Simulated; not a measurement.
## Hf2NOS MXene bilayer, like faces together: dipole of the cell against applied field, fitted and tested on a withheld row

System: Hf2NOS MXene bilayer, like faces together, 2 S, 4 Hf, 2 N and 2 O in the cell. Cell as run: a = 3.299, b = 3.299, c = 30.643 Å, angles 90.0, 90.0, 120.0°, 10 atoms. From the study “Hf2NOS MXene bilayer (like faces together) in a perpendicular field”.

Method: plane-wave DFT, PBE-D4, built-in PAW; response to a field along the normal, atoms held. The program's warnings: xc potential rough in thin density. There is no gap over 0.03 eV, with or without the field. The first relaxation ran with spin and lost its moment, and the later runs have none; other magnetic states were not tried. Spin-orbit coupling is left out, which matters for the bands of elements this heavy.

Results; the value marked ? is withheld:

| applied field (V/Å) | dipole of the cell (e·Å) |
| --- | --- |
| -0.3 | -0.2242 |
| -0.1 | -0.0729 |
| 0 | ? |
| 0.1 | 0.0784 |
| 0.5 | 0.3809 |

Q: Choose a law, fit it, and give the withheld dipole of the cell (applied field = 0 V/Å).

**Law.** In a weak field the induced dipole is proportional to the field, so the points should lie on a straight line whose intercept is the permanent dipole. In symbols, p = c0 + c1 F, with dipole of the cell in e·Å.

**Fit.** Least squares on 4 rows: the means are 0.05 for F and 0.04055 for the value; the sums about the means are Sxx = 0.35 and Sxy = 0.26473. So c1 = Sxy/Sxx = 0.756371 and c0 = 0.04055 − c1 × 0.05 = 0.0027314.

| applied field (V/Å) | computed | fit | computed − fit |
| --- | --- | --- | --- |
| -0.3 | -0.2242 | -0.22418 | -0.00002 |
| -0.1 | -0.0729 | -0.07291 | 0.00001 |
| 0.1 | 0.0784 | 0.07837 | 0.00003 |
| 0.5 | 0.3809 | 0.38092 | -0.00002 |

The slope, 0.756 e Å²/V, is the response of the cell; times 14.40 eV Å it is a polarisability volume α of 10.9 Å³. Over the cell's area of 9.425 Å², 4πα/A = 14.5 Å, which in a slab model is d (1 − 1/ε).

**Prediction.** At applied field = 0 V/Å the law predicts 0.00273 e·Å. The computed value is 0.0027 e·Å, within one unit of its last digit of the prediction. The row lies between fitted rows, so this is an interpolation. The miss is of the size of the rounding of the printed values.

Wall times in the study that this comes from, which may hold more runs than are used here (PBE-D4, Hf2SNO, 10 atoms, k-mesh 18×18×1, cutoff 420 eV), all on 4 threads of Arm Neoverse V1, shared host:

| run | runs | wall time |
| --- | --- | --- |
| SCF, bands and DOS | 2 | 81 to 89 s each |
| SCF and bands | 3 | 69 to 71 s each |

[Hosts, paths, dates, database ids (printed as entryN), source tags and the programs' standing remarks are cut or masked in the printed files.]

[Maps of the electrostatic potential energy from the program leave out the sawtooth potential of an applied field or a dipole correction, so their vacuum need not be flat; planar profiles and work functions include it.]
